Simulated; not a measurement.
# Simulated STM of Al(110)-(1x2)-Sn surface alloy, part 3 of 3

Wanted: filled- and empty-state images of Al(110)-(1x2)-Sn surface alloy.

Plane-wave DFT, PBE, built-in PAW (the session's first sound run).

So far, work function, upper face (eV): step 2 (relaxation) 3.97; step 3 (band densities for the images) 3.96.

### 4. The same run with other settings

Level of this step: plane-wave DFT, PBE, built-in PAW; Tersoff-Hamann images.

A run with a changed input: it repeats the earlier run that gave the images with kpoints.mp_grid.grid from [8, 20, 1] to [2, 5, 1]; its output block differs too.

Input file input.yaml:

```yaml
crystal:
  lattice:
    - [8.1, 0.0, 0.0]
    - [0.0, 2.8637824638, 0.0]
    - [0.0, 0.0, 23.3155649276]
  atoms:
    - { symbol: Al, position: [0.0, 0.0, 0.3645633304] }
    - { symbol: Al, position: [0.5, 0.0, 0.3645633304] }
    - { symbol: Al, position: [0.25, 0.5, 0.4259768641] }
    - { symbol: Al, position: [0.75, 0.5, 0.4259768641] }
    - { symbol: Al, position: [0.0, 0.0, 0.4863067978] }
    - { symbol: Al, position: [0.5, 0.0, 0.4877269811] }
    - { symbol: Al, position: [0.2534484078, 0.5, 0.5493155626] }
    - { symbol: Al, position: [0.7465515922, 0.5, 0.5493155626] }
    - { symbol: Al, position: [0.0, 0.0, 0.6052444383] }
    - { symbol: Sn, position: [0.5, 0.0, 0.6254925924] }
kpoints:
  mp_grid: { grid: [2, 5, 1] }
hamiltonian:
  xc: pbe
scf:
  occupations: { method: fermi_dirac, width: 0.05 }
  convergence: { dr2_threshold: 1.0e-09 }
  n_extra_bands: 22
efield:
  axis: 3
  dipole_correction: true
  ramp_position: 0.97
  ramp_width: 0.06
output:
  band_densities: [{ e_range: [-1.0, 0] }, { e_range: [0, 1.0] }]
  write_potential: true
  write_density: true
  volumetric_format: npy
```

On the command line:

```console
$ dft run input.yaml --threads 2 --pin off --max-ram 3072MiB --backend cpu --events-out ev --progress --plain --runs-dir out
```

Numbers of over 12 decimals in the logs are rounded to 6 here.

Output:

```text
[...]
Crystal: 10 atoms, lattice volume = 540.843 Å³
Basis set: ecut = 420 eV, 10603 PW (Γ)
Bands: 43, of which v1, the nominal top of the filled ones, is band 21 counted from 1 (20 counted from 0)
Symmetry: 4 space group operations
[...]
k-points: 6 of 10
[...]
SCF iter   1: F=—  HF=-10859.034742 eV  |F-HF|=—  |Δ(HF+E_count)|=         —  Δρ=2.77e-3  dr2=4.51e-1  ethr=1.77e-3  p=-0.015 e·Å  D=-4.94e-3 V/Å  ΔV_dip=0.12 eV  dr2_dipole=4.22e-2  V_vac-E_F(+/−)=4.09/3.97 eV  ⟨swp⟩=8.5  Hψ=1484  notcnv=0  defer=43
[...]
SCF iter  10: F=-10858.986986 eV  HF=-10858.986986 eV  |F-HF|=3.53e-10  |Δ(HF+E_count)|=   3.76e-9  Δρ=1.75e-7  dr2=4.64e-10  ethr=2.44e-12  p=0.005 e·Å  D=1.81e-3 V/Å  ΔV_dip=-0.04 eV  dr2_dipole=1.00e-11  V_vac-E_F(+/−)=4.13/4.17 eV  ⟨swp⟩=19.5  Hψ=1631  notcnv=0
SCF 1 converged in 10 iterations: F = -10858.986986 eV  dr2 = 4.64e-10
[...]
SCF converged after 10 iterations
Free energy (F): -10858.986986 eV
[...]
Internal energy: -10858.949984 eV  (E = F + TS)
E sigma→0 (E₀):  -10858.968485 eV
Entropy (-TS):   -0.037003 eV (-3.700 meV/atom)
Fermi energy:    -0.028224 eV
Dipole field:    D = 0.001811 V/Å  (p = 0.005414 e·Å, saw-weighted, corrected)
Work function:   Φ+ = 4.1306 eV   Φ− = 4.1729 eV
[...]
--- Band table (eV; the first three rows and the last of 6) ---
  k-point 0: bands = [... 17 lower, -1.1225, -0.9577, -0.9249, -0.2517, 0.3804, 0.8096, 1.5541, 1.8046, ... 18 higher]
  k-point 1: bands = [... 17 lower, -0.5764, -0.2537, -0.2199, 0.4270, 0.7322, 1.0724, 1.4230, 2.1120, ... 18 higher]
  k-point 2: bands = [... 17 lower, -1.2238, -0.8377, -0.7472, -0.2152, 0.0990, 0.2502, 0.4308, 1.2476, ... 18 higher]
  k-point 5: bands = [... 17 lower, -1.6138, -1.0192, -0.5024, -0.1305, -0.1019, 0.3263, 0.6128, 0.6260, ... 18 higher]
--- Band densities, each state counted as filled ---
  window                                       electrons  max residual (eV)  cut levels
  e_range: [-1, 0]                              5.400000             5.0e-6           0
  e_range: [0, 1]                               4.400000             4.1e-4           0
```

Elapsed: 7.4 s, on 2 threads of Arm Neoverse V2, shared host; peak memory 0.68 GiB; 14 s of CPU time.

| quantity | this run | earlier run | difference |
| --- | --- | --- | --- |
| work function, upper face (eV) | 4.131 | 3.957 | 0.17 |
| work function, lower face (eV) | 4.173 | 3.981 | 0.19 |
| dipole along the normal (e·Å) | 0.005414 | 0.003095 | 0.0023 |
| decay constant at -1 V (Å⁻¹) | 1.125 | 1.123 | 0.0025 |
| corrugation at -1 V, setpoint from 2.5 Å (Å) | 0.7025 | 0.9509 | -0.25 |
| decay constant at +1 V (Å⁻¹) | 1.092 | 1.076 | 0.016 |
| corrugation at +1 V, setpoint from 2.5 Å (Å) | 0.9762 | 0.8500 | 0.13 |

What moves beyond 0.01 in its unit (for the dipole 0.5 % and 5e-5 e·Å, for corrugations under 0.1 Å a tenth of their size): dipole along the normal (+0.00232 e·Å), corrugation at -1 V, setpoint from 2.5 Å (-0.248 Å), work function, lower face (+0.192 eV), work function, upper face (+0.174 eV) and corrugation at +1 V, setpoint from 2.5 Å (+0.126 Å), among others.

The change shows in the results, which are not taken further.

### 5. The same run with other settings: scf.algorithm = "density_mixing"

Another changed input: it repeats the earlier run that gave the images with scf.algorithm to density_mixing; its output block differs too.

Changes to input.yaml since step 4:

```diff
@@ -17,3 +17,3 @@
 kpoints:
-  mp_grid: { grid: [2, 5, 1] }
+  mp_grid: { grid: [8, 20, 1] }
 hamiltonian:
@@ -24,2 +24,3 @@
   n_extra_bands: 22
+  algorithm: density_mixing
 efield:
```

Output:

```text
[...]
Crystal: 10 atoms, lattice volume = 540.843 Å³
Basis set: ecut = 420 eV, 10603 PW (Γ)
Bands: 43, of which v1, the nominal top of the filled ones, is band 21 counted from 1 (20 counted from 0)
Symmetry: 4 space group operations
[...]
k-points: 55 of 160
[...]
SCF iter   1: F=—  HF=-10859.002796 eV  |F-HF|=—  |Δ(HF+E_count)|=         —  Δρ=1.49e-3  dr2=1.41e-1  ethr=1.77e-3  p=-0.015 e·Å  D=-4.94e-3 V/Å  ΔV_dip=0.12 eV  dr2_dipole=3.68e-2  V_vac-E_F(+/−)=4.06/3.95 eV  ⟨swp⟩=8.6  Hψ=13651  notcnv=0  defer=324
[...]
SCF iter   9: F=-10858.993569 eV  HF=-10858.993569 eV  |F-HF|=2.04e-10  |Δ(HF+E_count)|=   2.45e-9  Δρ=1.33e-7  dr2=2.33e-10  ethr=2.44e-12  p=0.003 e·Å  D=1.03e-3 V/Å  ΔV_dip=-0.02 eV  dr2_dipole=1.81e-11  V_vac-E_F(+/−)=3.96/3.98 eV  ⟨swp⟩=19.7  Hψ=14329  notcnv=0
SCF 1 converged in 9 iterations: F = -10858.993569 eV  dr2 = 2.33e-10
[...]
SCF converged after 9 iterations
Free energy (F): -10858.993569 eV
[...]
Internal energy: -10858.948644 eV  (E = F + TS)
E sigma→0 (E₀):  -10858.971107 eV
Entropy (-TS):   -0.044925 eV (-4.493 meV/atom)
Fermi energy:    0.099433 eV
Dipole field:    D = 0.001035 V/Å  (p = 0.003095 e·Å, saw-weighted, corrected)
Work function:   Φ+ = 3.9570 eV   Φ− = 3.9812 eV
[...]
--- Band table (eV; the first three rows and the last of 55) ---
  k-point 0: bands = [... 17 lower, -1.0793, -0.8466, -0.8088, -0.1449, 0.4612, 0.9249, 1.6345, 1.8214, ... 18 higher]
  k-point 1: bands = [... 17 lower, -1.0374, -0.8020, -0.7650, -0.1023, 0.5031, 0.9667, 1.6775, 1.8618, ... 18 higher]
  k-point 2: bands = [... 17 lower, -0.9134, -0.6686, -0.6339, 0.0254, 0.6273, 1.0914, 1.8064, 1.9807, ... 18 higher]
  k-point 54: bands = [... 17 lower, -0.9906, -0.9489, -0.8938, -0.8559, -0.1066, 0.2253, 0.4236, 0.8007, ... 18 higher]
--- Band densities, each state counted as filled ---
  window                                       electrons  max residual (eV)  cut levels
  e_range: [-1, 0]                              4.387500             6.3e-6           0
  e_range: [0, 1]                               4.925000             4.5e-4           0
```

Run time: 69 s. Hardware: 2 threads; peak memory 1.6 GiB; 2.3 min of CPU time.

Tip height over the top atom over a1 and a2. Constant current at the density 6.495e-04 e/Å^3, sample bias -1 V.

Values in Å, 12 rows by 16 columns, each cell a mean:
```
2.28 2.23 2.15 2.16 2.34 2.59 2.79 2.89 2.92 2.85 2.71 2.48 2.24 2.13 2.19 2.26
2.26 2.21 2.13 2.14 2.32 2.57 2.77 2.87 2.90 2.83 2.69 2.46 2.22 2.11 2.17 2.24
2.23 2.18 2.10 2.10 2.29 2.54 2.74 2.85 2.87 2.81 2.66 2.43 2.18 2.08 2.14 2.21
2.19 2.14 2.06 2.06 2.25 2.50 2.70 2.81 2.83 2.77 2.62 2.39 2.14 2.04 2.10 2.17
2.16 2.11 2.03 2.03 2.21 2.47 2.67 2.78 2.80 2.74 2.58 2.35 2.11 2.01 2.07 2.14
2.15 2.10 2.01 2.01 2.20 2.45 2.65 2.76 2.79 2.72 2.57 2.33 2.09 1.99 2.05 2.13
2.15 2.10 2.02 2.02 2.20 2.46 2.66 2.77 2.79 2.73 2.58 2.34 2.10 2.00 2.06 2.14
2.18 2.13 2.05 2.05 2.23 2.49 2.68 2.80 2.82 2.75 2.60 2.37 2.13 2.03 2.09 2.16
2.22 2.17 2.08 2.09 2.27 2.52 2.72 2.83 2.85 2.79 2.64 2.41 2.17 2.06 2.12 2.20
2.25 2.20 2.12 2.13 2.31 2.56 2.76 2.86 2.89 2.82 2.68 2.45 2.21 2.10 2.16 2.23
2.28 2.23 2.15 2.15 2.34 2.59 2.78 2.89 2.91 2.85 2.70 2.47 2.23 2.13 2.18 2.26
2.29 2.24 2.16 2.16 2.35 2.60 2.79 2.90 2.92 2.86 2.71 2.49 2.24 2.14 2.19 2.27
```
Columns: a1 from 0 to 0.967; rows upwards: a2 from 0 to 0.95.

Tip height over the top atom over a1 and a2. Constant current at the density 1.165e-03 e/Å^3, sample bias +1 V.

Ten even steps from '_' (2.04 Å) to '@' (2.89 Å):
```
++++====--::..::--==**##%%@@@@@@@@@@%%##**==--::..::--====++
++====----::..::--==**##%%@@@@@@@@@@%%##**==--::..::----====
======--::::....::==++##%%@@@@@@@@@@%%##++==::....::::--====
======--::......::==++##%%%%@@@@@@%%%%##++==::......::--====
====----::......::--++**##%%@@@@@@%%##**++--::......::----==
====--::::..__..::--++**##%%%%%%%%%%##**++--::..__..::::--==
------::....____..--==**##%%%%%%%%%%##**==--..____....::----
------::..______..::==++**##%%%%%%##**++==::..______..::----
----::::..______..::==++**##%%%%%%##**++==::..______..::::--
----::::..______..::==++**##%%%%%%##**++==::..______..::::--
----::::..______..::==++**##%%%%%%##**++==::..______..::::--
------::..______..::==++**##%%%%%%##**++==::..______..::----
------::....____..--==**##%%%%%%%%%%##**==--..____....::----
====--::::..__..::--++**##%%%%%%%%%%##**++--::..__..::::--==
====----::......::--++**##%%@@@@@@%%##**++--::......::----==
======--::......::==++##%%%%@@@@@@%%%%##++==::......::--====
======--::::....::==++##%%@@@@@@@@@@%%##++==::....::::--====
++====----::..::--==**##%%@@@@@@@@@@%%##**==--::..::----====
++++====--::..::--==**##%%@@@@@@@@@@%%##**==--::..::--====++
++++====--::::::--==**##%%@@@@@@@@@@%%##**==--::::::--====++
```
Columns: a1 from 0 to 0.967; rows upwards: a2 from 0 to 0.95.

| quantity | this run | earlier run | difference |
| --- | --- | --- | --- |
| work function, upper face (eV) | 3.957 | 3.957 | -1.7e-9 |
| work function, lower face (eV) | 3.981 | 3.981 | 5.0e-9 |
| dipole along the normal (e·Å) | 0.003095 | 0.003095 | 8.6e-10 |
| decay constant at -1 V (Å⁻¹) | 1.123 | 1.123 | -3.2e-9 |
| corrugation at -1 V, setpoint from 2.5 Å (Å) | 0.9509 | 0.9509 | -2.6e-10 |
| decay constant at +1 V (Å⁻¹) | 1.076 | 1.076 | 1.5e-7 |
| corrugation at +1 V, setpoint from 2.5 Å (Å) | 0.8500 | 0.8500 | -2.2e-6 |

Nothing in the table moves by 0.01 in its unit (for the dipole 0.5 % and 5e-5 e·Å).

### 6. Outcome

```
work function                                                         : 3.96 eV
filled states, sample bias -0.3 V, setpoint the mean density at 2.5 Å : corrugation 0.89 Å, highest over Sn
filled states, sample bias -0.3 V, setpoint the mean density at 4 Å   : corrugation 0.77 Å, highest over Sn
filled states, sample bias -1 V, setpoint the mean density at 2.5 Å   : corrugation 0.95 Å, highest over Sn
filled states, sample bias -1 V, setpoint the mean density at 4 Å     : corrugation 0.70 Å, highest over Sn
filled states, sample bias -2 V, setpoint the mean density at 2.5 Å   : corrugation 0.96 Å, highest over Sn
filled states, sample bias -2 V, setpoint the mean density at 4 Å     : corrugation 0.62 Å, highest over Sn
empty states, sample bias +0.3 V, setpoint the mean density at 2.5 Å  : corrugation 0.77 Å, highest over Sn
empty states, sample bias +0.3 V, setpoint the mean density at 4 Å    : corrugation 0.40 Å, highest over Sn
empty states, sample bias +1 V, setpoint the mean density at 2.5 Å    : corrugation 0.85 Å, highest over Sn
empty states, sample bias +1 V, setpoint the mean density at 4 Å      : corrugation 0.49 Å, highest over Sn
empty states, sample bias +2 V, setpoint the mean density at 2.5 Å    : corrugation 0.91 Å, highest over Sn
empty states, sample bias +2 V, setpoint the mean density at 4 Å      : corrugation 0.42 Å, highest over Sn
```

**Reading.** The bright spots lie over Sn in the filled states and over Sn in the empty states, with corrugations from 0.40 to 0.96 Å. Between 3 and 5 Å the density falls as exp(−2κz) with κ from 0.84 to 1.14 Å⁻¹, so the current drops by a factor of 5.4 to 9.9 per ångström. The Tersoff-Hamann model takes an s-wave tip and leaves out forces between tip and sample. Images nearer than 3 Å are at the edge of what it can describe. The in-plane cell was held at the value typed in, not relaxed. Spin-orbit coupling is left out, which matters for the bands of elements this heavy.

[Logs are printed without paths, hosts, clocks, repeated set-up lines and the standing remarks that a program may print on its own settings, such as how far it seeks lower states.]

[Hosts, paths, dates, database ids (printed as entryN), source tags and the programs' standing remarks are cut or masked in the printed files.]
